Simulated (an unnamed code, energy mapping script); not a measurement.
## TiBr2 in the CdI2 structure: J from the energies of magnetic orders

Aim: the exchange couplings of TiBr2 in the CdI2 structure from the energies of a few collinear orders, and the ordering temperature that they give.

Program: the unnamed code. Level of theory: PBE with U = 2.7 eV on Ti d, ortho-atomic projectors; plane waves, U on orthogonalised atomic orbitals unless named otherwise, collinear spin, no spin–orbit coupling. Results are calculated unless marked as measured.

## 1. The structure

The structure is trigonal, space group P-3m1 (No. 164). The conventional cell has a = 3.855 Å, b = 3.855 Å, c = 5.937 Å, α = 90.00°, β = 90.00°, γ = 120.00°. Nearest to Ti lie 6 Br at 2.69 Å. Nearest to Br lie 3 Ti at 2.69 Å. CdI2 prototype, lattice guessed from radii. Farther neighbours and most contacts between anions are not listed.

This cell was built for the study (CdI2 prototype, lattice guessed from radii), not taken from an experiment; the compound need not form in this structure.

The cell was relaxed beforehand in the unnamed code under PBEsol with U = 3 eV on Ti d, ortho-atomic projectors, D3(BJ) dispersion, from parallel moments.

A Hubbard U penalises fractional filling of the shell. It raises the cost of virtual hops to the neighbours, so couplings that rest on such hops usually weaken.

## 2. A run to fix the orbital filling

A corrected shell can settle in several orbital fillings. One parallel run, with an occupation width a fifth wider than the orders use, therefore is to supply the occupation matrices. All orders start from them.

The input, input.yaml:

```yaml
crystal:
  lattice:
    - [3.855126754, 0.0, 0.0]
    - [-1.927563377, 3.338637704, 0.0]
    - [0.0, 0.0, 5.936630439]
  atoms:
    - { symbol: Ti, position: [0.0, 0.0, 0.0], spin: 1.0 }
    - { symbol: Br, position: [0.333333333, 0.666666667, 0.253661965] }
    - { symbol: Br, position: [0.666666667, 0.333333333, 0.746338035] }
magnetization:
  spin_polarized: true
kpoints:
  mp_grid: { grid: [8, 8, 5] }
hamiltonian:
  xc: pbe
  hubbard:
    sites: [{ species: Ti, l: d, u_eff: 2.7 }]
    projectors: ortho-atomic
scf:
  occupations: { method: fermi_dirac, width: 0.06 }
output:
  eigenvalues: true
```

Command:

```console
$ dft run input.yaml --threads 4 --pin off --max-ram 8192MiB --backend cpu --events-out ev --progress --plain --runs-dir out
```

Numbers of over 12 decimals in the logs are rounded to 6 here.

What it wrote:

```text
Engine: dft, aarch64-unknown-linux-gnu
Pseudopotentials: kind: paw
Pseudopotential: Ti, paw, valence charge 12, recommended cutoff 420 eV (normal), Ti.paw
Pseudopotential: Br, paw, valence charge 7, recommended cutoff 420 eV (normal), Br.paw
Functional definition: PBE
  parameter kappa = 0.804
  parameter beta = 0.066725
  exchange = pbe_x(kappa = kappa, mu = beta*pi^2/3)
  correlation = pbe_c(beta = beta)
Crystal: 3 atoms, lattice volume = 76.410 Å³
Basis set: ecut = 420 eV, 1495 PW (Γ)
Bands: 18, of which v1, the nominal top of the filled ones, is band 13 counted from 1 (12 counted from 0)
Symmetry: 12 space group operations
Space group: P-3m1 (ITA 164), of the structure as read, at distance tolerance 4.2e-5 Å
Magnetic group: BNS 164.85 (UNI 1315), of the structure as read, at distance tolerance 4.2e-5 Å
k-points: 40 of 320
Non-local potential: Ti, projectors of the file, l = 0: 3, l = 1: 2, l = 2: 3, l = 3: 1
Non-local potential: Br, projectors of the file, l = 0: 2, l = 1: 2, l = 2: 2
PAW form: soft (Blöchl's): semilocal exchange-correlation on the pseudo side does not see the compensation charge
PAW one-centre angular grid: Ti, 590 points (default); XC on 64 Gauss nodes
PAW one-centre angular grid: Br, 110 points (default); XC on 64 Gauss nodes
Initial density: superposition of atomic densities (chi_scale 0.1, normalization cell, long waves kept (reshape's long-wave potential 0.07 eV rms))
Starting moments: Σ|m| = 1 μB on 1 of 3 sites
Initial wavefunctions: pseudopotential atomic-orbital guess
Functional: x = pbe(κ = 0.804, μ = 0.219515), c = pbe(β = 0.066725)
SCF iter   1: F=—  HF=-8070.562694 eV  |F-HF|=—  |Δ(HF+E_count)|=         —  Δρ=1.07e-1 (↑1.07e-1 ↓3.73e-2)  dr2=3.38e1  dr2_m=1.08e0  M=2.030 μB ∫|m|=2.558 μB  β_m=1.00  ethr=3.10e-3  ⟨swp⟩=6.1  Hψ=7438  notcnv=0
preconditioner: auto → Kerker (q_TF=auto, 2.280 Å⁻¹)  [metal: Δε(μ)=0.013 eV  Ē_g=6.979 eV  σ=0.060 eV  W_gap=0.06  n_scr=22 (ndim 8)  ℏωp=18.0 eV  f_vac=0.006  D(μ)=4.26/eV (n_scr^D=36)]
spin=Collinear: Kerker preconditioning applied to the charge; magnetization (m = ρ↑ − ρ↓) channel mixes plain (no charge-response kernel on spin).
SCF iter   2: F=—  HF=-8067.503042 eV  |F-HF|=—  |Δ(HF+E_count)|=    3.06e0  Δρ=2.10e-2 (↑2.10e-2 ↓1.87e-2)  dr2=3.40e0  dr2_m=6.27e-2  M=2.000 μB ∫|m|=2.268 μB  β_m=0.30  ethr=3.10e-3  ⟨swp⟩=3.1  Hψ=3880  notcnv=0
SCF iter   3: F=—  HF=-8067.413336 eV  |F-HF|=—  |Δ(HF+E_count)|=   8.97e-2  Δρ=2.08e-2 (↑2.08e-2 ↓1.19e-2)  dr2=1.51e0  dr2_m=8.15e-2  M=2.000 μB ∫|m|=2.192 μB  β_m=0.30  ethr=3.10e-3  ⟨swp⟩=2.3  Hψ=2195  notcnv=0
[...]
SCF iter  13: F=—  HF=-8067.938110 eV  |F-HF|=—  |Δ(HF+E_count)|=   1.03e-5  Δρ=1.71e-5 (↑1.71e-5 ↓1.42e-5)  dr2=8.91e-7  dr2_m=3.20e-8  M=2.000 μB ∫|m|=2.075 μB  β_m=0.97  ethr=3.60e-8  ⟨swp⟩=2.0  Hψ=2422  notcnv=0  defer=41
SCF iter  14: F=-8067.938110 eV  HF=-8067.938110 eV  |F-HF|=3.50e-8  |Δ(HF+E_count)|=   4.32e-7  Δρ=4.70e-6 (↑4.70e-6 ↓3.77e-6)  dr2=5.69e-8  dr2_m=2.08e-9  M=2.000 μB ∫|m|=2.075 μB  ethr=3.85e-10  ⟨swp⟩=5.2  Hψ=5940  notcnv=0
SCF 1 converged in 14 iterations: F = -8067.938110 eV  dr2 = 5.69e-8
[...]
Symmetry: 4 space group operations
k-points: 93 of 320
[...]
Starting moments: Σ|m| = 1 μB on 1 of 3 sites; this step starts from the density that it was given
[...]
spin=Collinear: Resta preconditioning applied to the charge; magnetization (m = ρ↑ − ρ↓) channel mixes plain (no charge-response kernel on spin).
[...]
SCF 2 converged in 4 iterations: F = -8067.938110 eV  dr2 = 1.62e-8
an SCF along what the orbitals of the run's state read of its open shells (or to have them read: on a GPU, or by another smearing), with 8 of the crystal's symmetry operations given up (93 k-points in place of 40), reached no lower state that the run goes on to. This is no proof of a minimum
SCF converged after 14 iterations
Magnetization: 2.0000 μB (14.0000 up, 12.0000 down)
Absolute magnetization: 2.0733 μB (∫|ρ↑−ρ↓|, with the PAW one-centre terms)
Spin contamination: 0.0063 ħ² per cell (⟨S²⟩ above its minimum at these occupations)
Per-site moments (μB) at R_I (Å): [(1.614410, 1.108522), (-0.00582071, 1.108522), (-0.00582071, 1.108522)]
Free energy (F): -8067.938110 eV
Harris-Foulkes:  -8067.938110 eV  (|F-HF|=3.50e-8)
Internal energy: -8067.938110 eV  (E = F + TS)
E sigma→0 (E₀):  -8067.938110 eV
Fermi energy:    7.638064 eV
--- Per-component energies (eV) ---
  E_band       = -244.827730
  E_kinetic    = 540.936417
  E_local      = -1787.250371  (includes V_loc(G=0)·N_el)
  E_nonlocal   = 154.474591
  E_hartree    = 687.707614
  E_xc         = -626.659524
  E_vxc        = -329.238203  (∫ρ·V_xc dr)
  E_hubbard    = 0.939798  (on-site DFT+U / exact-exchange correction)
  E_vhub       = -1.790090  (the Hubbard potential's part of the band-sum identity)
  E_paw        = -5543.480658  (= ΣΔE_a)
  E_vpaw       = -197.378262  (= ΣTr[D̂ρ^β])
  E_aug_tail   = 0.000130  (compensation charges beyond the density's cutoff)
  E_ewald      = -1494.606108
  E_smearing   = -0.000000  (= −TS)
  E_closure    = -0.000000  (closes the sum)
  Σ components = -8067.938110   (vs F -8067.938110, Δ=0.00e0)
--- Band table (eV; the first three rows and the last of 80) ---
  k-point 0 ↑: bands = [... 9 lower, 4.3147, 4.3147, 4.6966, 5.5942, 5.5942, 8.6769, 9.5265, 9.7296, ... 1 higher]
  k-point 1 ↑: bands = [... 9 lower, 4.1822, 4.2549, 4.2549, 5.5867, 5.5867, 8.6634, 9.8037, 9.8037, ... 1 higher]
  k-point 2 ↑: bands = [... 9 lower, 3.2609, 4.1491, 4.1491, 5.5747, 5.5747, 8.6446, 9.9288, 9.9288, ... 1 higher]
  k-point 39 ↓: bands = [... 9 lower, 2.7012, 3.5943, 3.6891, 9.7085, 10.5103, 10.6665, 10.8584, 11.0348, ... 1 higher]
Occupation matrices written to <dir>
```

The job ended after 8.9 s (4 threads of Arm Neoverse V2, shared host; peak memory 0.82 GiB).

In the SCF lines HF is the Harris–Foulkes energy and dr2 the Hartree energy of the density residual, in eV; the loop may stop once dr2 is under the threshold and the program's other checks hold. Hψ counts applications of the Hamiltonian.

Read from the output:

```
final state                       : ferromagnetic
electrons in the corrected shells : 2.718 e
largest moment                    : 1.614 μB
```

## 3. Parallel start in cell A (6 atoms)

Each cell gets its own parallel run on the same mesh, so that most of the mesh error cancels in the differences.

The input, input.yaml:

```yaml
crystal:
  lattice:
    - [-3.855126754, 0.0, 0.0]
    - [0.0, 0.0, -5.936630439]
    - [0.0, -6.677275408, 0.0]
  atoms:
    - { symbol: Ti, position: [0.5, 0.0, 0.5], spin: 1.0 }
    - { symbol: Ti, position: [0.0, 0.0, 0.0], spin: 1.0 }
    - { symbol: Br, position: [0.500000001, 0.746338035, 0.166666666] }
    - { symbol: Br, position: [0.0, 0.746338035, 0.666666666] }
    - { symbol: Br, position: [0.0, 0.253661965, 0.333333334] }
    - { symbol: Br, position: [0.499999999, 0.253661965, 0.833333334] }
magnetization:
  spin_polarized: true
kpoints:
  mp_grid: { grid: [7, 5, 4] }
hamiltonian:
  xc: pbe
  hubbard:
    sites:
      - { species: Ti, l: d, u_eff: 2.7 }
      - { site: 0, l: d, u_eff: 2.7, starting_ns: [{ spin: up, occupation_matrix: ti1_major }, { spin: down, occupation_matrix: ti1_minor }] }
      - { site: 1, l: d, u_eff: 2.7, starting_ns: [{ spin: up, occupation_matrix: ti1_major }, { spin: down, occupation_matrix: ti1_minor }] }
    projectors: ortho-atomic
    occupation_matrices:
      ti1_major:
        matrix:
          - [0.058, 0.0, 0.0, 0.0, 0.0]
          - [0.0, 0.555, 0.0, 0.0, -0.409]
          - [0.0, 0.0, 0.555, -0.409, 0.0]
          - [0.0, 0.0, -0.409, 0.588, 0.0]
          - [0.0, -0.409, 0.0, 0.0, 0.588]
      ti1_minor:
        matrix:
          - [0.036, 0.0, 0.0, 0.0, 0.0]
          - [0.0, 0.098, 0.0, 0.0, 0.05]
          - [0.0, 0.0, 0.098, 0.05, 0.0]
          - [0.0, 0.0, 0.05, 0.071, 0.0]
          - [0.0, 0.05, 0.0, 0.0, 0.071]
scf:
  occupations: { method: fermi_dirac, width: 0.05 }
output:
  eigenvalues: true
```

What it wrote:

```text
[...]
Crystal: 6 atoms, lattice volume = 152.819 Å³
Basis set: ecut = 420 eV, 2989 PW (Γ)
Bands: 33, of which v1, the nominal top of the filled ones, is band 26 counted from 1 (25 counted from 0)
Symmetry: 8 space group operations
[...]
k-points: 44 of 140
[...]
Starting moments: Σ|m| = 2 μB on 2 of 6 sites
[...]
SCF iter   1: F=—  HF=-16142.834557 eV  |F-HF|=—  |Δ(HF+E_count)|=         —  Δρ=9.62e-2 (↑9.62e-2 ↓3.72e-2)  dr2=5.49e1  dr2_m=1.77e0  M=4.018 μB ∫|m|=4.287 μB  β_m=1.00  ethr=3.10e-3  ⟨swp⟩=8.1  Hψ=13798  notcnv=0
[...]
SCF iter  15: F=-16135.876266 eV  HF=-16135.876266 eV  |F-HF|=2.02e-9  |Δ(HF+E_count)|=   2.45e-8  Δρ=4.37e-7 (↑4.37e-7 ↓4.17e-7)  dr2=1.25e-9  dr2_m=2.93e-11  M=4.000 μB ∫|m|=4.150 μB  ethr=5.10e-11  ⟨swp⟩=1.0  Hψ=7515  notcnv=0
SCF 1 converged in 15 iterations: F = -16135.876266 eV  dr2 = 1.25e-9
[...]
SCF converged after 15 iterations
an eigenvalue changed by more than its tolerance at an iteration that met the thresholds in force, so the SCF went on 1 time: the last check found none over its tolerance
Magnetization: 4.0000 μB (28.0000 up, 24.0000 down)
Absolute magnetization: 4.1470 μB (∫|ρ↑−ρ↓|, with the PAW one-centre terms)
[...]
Per-site moments (μB) at R_I (Å): [(1.614409, 1.108522), (1.614409, 1.108522), (-0.00581739, 1.108522), (-0.00581739, 1.108522), (-0.00581739, 1.108522), (-0.00581739, 1.108522)]
Free energy (F): -16135.876266 eV
[...]
Internal energy: -16135.876266 eV  (E = F + TS)
E sigma→0 (E₀):  -16135.876266 eV
Fermi energy:    7.633339 eV
[...]
--- Specified on-site occupations, and those of the state reported ---
  electrons in the specified blocks: 5.4360 specified, 5.4366 found
  site 1 (l=d) ↑: largest change of an orbital's occupation 0.0004; electrons 2.3440 specified, 2.3442 found; spectral distance 0.0007
[...]
site 0 (l=d) ↓: largest change of an orbital's occupation 0.0004; electrons 0.3740 specified, 0.3741 found; spectral distance 0.0004
[...]
--- Band table (eV; the first three rows and the last of 88) ---
  k-point 0 ↑: bands = [... 22 lower, 4.3147, 4.6966, 5.5942, 5.5942, 5.7003, 6.5391, 8.6769, 8.9531, ... 3 higher]
  k-point 1 ↑: bands = [... 22 lower, 4.0685, 4.5601, 5.6948, 5.7205, 5.8114, 6.4366, 8.7650, 8.9399, ... 3 higher]
  k-point 2 ↑: bands = [... 22 lower, 4.1341, 4.1341, 5.7396, 5.7396, 6.1669, 6.1669, 8.8592, 8.8592, ... 3 higher]
  k-point 43 ↓: bands = [... 22 lower, 3.7383, 3.8919, 9.3575, 9.4647, 10.3833, 10.4417, 10.4621, 10.5977, ... 3 higher]
Occupation matrices written to <dir>
```

Run time: 10 s. Hardware: 4 threads; peak memory 0.72 GiB.

Spin moment in the sphere by atom:

```csv
atom,spin moment in the sphere (μB)
Ti1,1.61
Ti2,1.61
Br3,-0.01
Br4,-0.01
Br5,-0.01
Br6,-0.01
```

The run ends ferromagnetic.

## 4. Order 2: compensated +−, cell A of 6 atoms

This order reverses 4 of the 6 neighbours at 3.85 Å, 0 of the 2 neighbours at 5.94 Å and 4 of the 6 neighbours at 6.68 Å, counted for an average magnetic atom.

Edit input.yaml of step 3 so:

```diff
@@ -7,3 +7,3 @@
     - { symbol: Ti, position: [0.5, 0.0, 0.5], spin: 1.0 }
-    - { symbol: Ti, position: [0.0, 0.0, 0.0], spin: 1.0 }
+    - { symbol: Ti, position: [0.0, 0.0, 0.0], spin: -1.0 }
     - { symbol: Br, position: [0.500000001, 0.746338035, 0.166666666] }
@@ -22,3 +22,3 @@
       - { site: 0, l: d, u_eff: 2.7, starting_ns: [{ spin: up, occupation_matrix: ti1_major }, { spin: down, occupation_matrix: ti1_minor }] }
-      - { site: 1, l: d, u_eff: 2.7, starting_ns: [{ spin: up, occupation_matrix: ti1_major }, { spin: down, occupation_matrix: ti1_minor }] }
+      - { site: 1, l: d, u_eff: 2.7, starting_ns: [{ spin: up, occupation_matrix: ti1_minor }, { spin: down, occupation_matrix: ti1_major }] }
     projectors: ortho-atomic
```

What it wrote:

```text
[...]
Crystal: 6 atoms, lattice volume = 152.819 Å³
Basis set: ecut = 420 eV, 2989 PW (Γ)
Bands: 33, of which v1, the nominal top of the filled ones, is band 26 counted from 1 (25 counted from 0)
Symmetry: 4 space group operations
[...]
k-points: 44 of 140
[...]
Starting moments: Σ|m| = 2 μB on 2 of 6 sites
Starting magnetic order: antiferromagnet; a translation exchanges its spin sublattices: spin-degenerate at every k-point
[...]
the translation (0.5, 0, 0.5) carries every atom to within crystal.symmetry.tolerance of an atom of its element with the starting moment reversed, but both spin channels are solved: the dense FFT box has an odd point count along it
SCF iter   1: F=—  HF=-16142.805691 eV  |F-HF|=—  |Δ(HF+E_count)|=         —  Δρ=7.26e-2 (↑7.26e-2 ↓7.26e-2)  dr2=5.47e1  dr2_m=1.72e0  M=0.000 μB ∫|m|=4.266 μB  β_m=1.00  ethr=3.10e-3  ⟨swp⟩=8.1  Hψ=13821  notcnv=0
[...]
SCF iter  20: F=-16135.928240 eV  HF=-16135.928240 eV  |F-HF|=3.90e-9  |Δ(HF+E_count)|=   1.06e-7  Δρ=1.10e-6 (↑1.10e-6 ↓1.10e-6)  dr2=1.91e-9  dr2_m=7.85e-10  M=-0.000 μB ∫|m|=4.047 μB  ethr=3.02e-11  ⟨swp⟩=1.4  Hψ=8725  notcnv=0
SCF 1 converged in 20 iterations: F = -16135.928240 eV  dr2 = 1.91e-9
[...]
SCF converged after 20 iterations
[...]
Magnetization: -0.0000 μB (26.0000 up, 26.0000 down)
Absolute magnetization: 4.0375 μB (∫|ρ↑−ρ↓|, with the PAW one-centre terms)
[...]
Per-site moments (μB) at R_I (Å): [(1.584929, 1.108522), (-1.584928, 1.108522), (0.00240073, 1.108522), (-0.00240146, 1.108522), (-0.00240146, 1.108522), (0.00240073, 1.108522)]
Free energy (F): -16135.928240 eV
[...]
Internal energy: -16135.928240 eV  (E = F + TS)
E sigma→0 (E₀):  -16135.928240 eV
Fermi energy:    7.494204 eV
[...]
--- Specified on-site occupations, and those of the state reported ---
  electrons in the specified blocks: 5.4360 specified, 5.4389 found
[...]
--- Band table (eV; the first three rows and the last of 88) ---
  k-point 0 ↑: bands = [... 22 lower, 4.3302, 4.6888, 5.7191, 6.0304, 8.6410, 9.2561, 9.6741, 9.6987, ... 3 higher]
  k-point 1 ↑: bands = [... 22 lower, 4.1446, 4.5640, 5.7769, 6.0977, 8.7207, 9.2647, 9.7173, 9.7597, ... 3 higher]
  k-point 2 ↑: bands = [... 22 lower, 4.1294, 4.2013, 5.8107, 6.1567, 8.7953, 9.2423, 9.7410, 9.8061, ... 3 higher]
  k-point 43 ↓: bands = [... 22 lower, 3.6895, 3.8611, 6.0456, 6.1894, 8.9069, 9.6685, 9.7755, 9.9118, ... 3 higher]
Occupation matrices written to <dir>
```

It took 13 s on 4 threads; peak memory 0.74 GiB.

Spin moment in the sphere by atom:

```csv
atom,spin moment in the sphere (μB)
Ti1,1.58
Ti2,-1.58
Br3,0.00
Br4,0.00
Br5,0.00
Br6,0.00
```

The run ends antiferromagnetic, 25.99 meV a magnetic atom below the parallel order of its cell.

## 5. Run 3 (parallel; cell B, 6 atoms)

A new cell needs its own zero of energy.

This run holds the same structure in another cell (b 5.937 → 3.855 Å, c 6.677 → 11.873 Å, γ 90.0 → 120.0°).

The input, input.yaml:

```yaml
crystal:
  lattice:
    - [3.855126754, 0.0, 0.0]
    - [-1.927563377, 3.338637704, 0.0]
    - [0.0, 0.0, 11.873260878]
  atoms:
    - { symbol: Ti, position: [0.0, 0.0, 0.0], spin: 1.0 }
    - { symbol: Ti, position: [0.0, 0.0, 0.5], spin: 1.0 }
    - { symbol: Br, position: [0.333333333, 0.666666667, 0.126830982] }
    - { symbol: Br, position: [0.333333333, 0.666666667, 0.626830982] }
    - { symbol: Br, position: [0.666666667, 0.333333333, 0.373169018] }
    - { symbol: Br, position: [0.666666667, 0.333333333, 0.873169018] }
magnetization:
  spin_polarized: true
kpoints:
  mp_grid: { grid: [8, 8, 3] }
hamiltonian:
  xc: pbe
  hubbard:
    sites:
      - { species: Ti, l: d, u_eff: 2.7 }
      - { site: 0, l: d, u_eff: 2.7, starting_ns: [{ spin: up, occupation_matrix: ti1_major }, { spin: down, occupation_matrix: ti1_minor }] }
      - { site: 1, l: d, u_eff: 2.7, starting_ns: [{ spin: up, occupation_matrix: ti1_major }, { spin: down, occupation_matrix: ti1_minor }] }
    projectors: ortho-atomic
    occupation_matrices:
      ti1_major:
        matrix:
          - [0.058, 0.0, 0.0, 0.0, 0.0]
          - [0.0, 0.555, 0.0, 0.0, -0.409]
          - [0.0, 0.0, 0.555, -0.409, 0.0]
          - [0.0, 0.0, -0.409, 0.588, 0.0]
          - [0.0, -0.409, 0.0, 0.0, 0.588]
      ti1_minor:
        matrix:
          - [0.036, 0.0, 0.0, 0.0, 0.0]
          - [0.0, 0.098, 0.0, 0.0, 0.05]
          - [0.0, 0.0, 0.098, 0.05, 0.0]
          - [0.0, 0.0, 0.05, 0.071, 0.0]
          - [0.0, 0.05, 0.0, 0.0, 0.071]
scf:
  occupations: { method: fermi_dirac, width: 0.05 }
output:
  eigenvalues: true
```

What it wrote:

```text
[...]
Crystal: 6 atoms, lattice volume = 152.819 Å³
Basis set: ecut = 420 eV, 3015 PW (Γ)
Bands: 33, of which v1, the nominal top of the filled ones, is band 26 counted from 1 (25 counted from 0)
Symmetry: 24 space group operations
[...]
k-points: 25 of 192
[...]
Starting moments: Σ|m| = 2 μB on 2 of 6 sites
[...]
k-point 0 ↑: bands = [... 22 lower, 4.3147, 4.6966, 5.5726, 5.5726, 5.5942, 5.5942, 8.6418, 8.6769, ... 3 higher]
  k-point 1 ↑: bands = [... 22 lower, 4.2718, 4.3246, 5.5780, 5.5780, 5.5888, 5.5888, 8.6493, 8.6670, ... 3 higher]
  k-point 2 ↑: bands = [... 22 lower, 4.0684, 4.5601, 5.6752, 5.6948, 5.8002, 5.8114, 8.7650, 8.8157, ... 3 higher]
  k-point 24 ↓: bands = [... 22 lower, 3.4907, 3.6305, 9.6395, 9.6904, 10.3528, 10.4554, 10.5818, 10.6711, ... 3 higher]
Occupation matrices written to <dir>
[key lines of the parts left out:]
SCF converged after 15 iterations
Magnetization: 4.0000 μB (28.0000 up, 24.0000 down)
Free energy (F): -16135.876214 eV
Fermi energy:    7.634501 eV
```

Elapsed: 5.7 s, on 4 threads; peak memory 0.62 GiB.

The run ends ferromagnetic. For each magnetic atom its energy differs from the parallel run of the first cell by 0.03 meV, an error that one common reference would have brought in.

(Continued in part 2 of 2.)

[Logs and program files are shortened in this print: banners, set-up blocks, solver, clock and traceback lines can be left out without a mark of their own.]

[Logs are printed without paths, hosts, clocks, repeated set-up lines and the standing remarks that a program may print on its own settings, such as how far it seeks lower states.]

[Hosts, paths, dates, database ids (printed as entryN), source tags and the programs' standing remarks are cut or masked in the printed files.]

[Where a cell is said to come from a database of computed structures, the database is the Materials Project.]
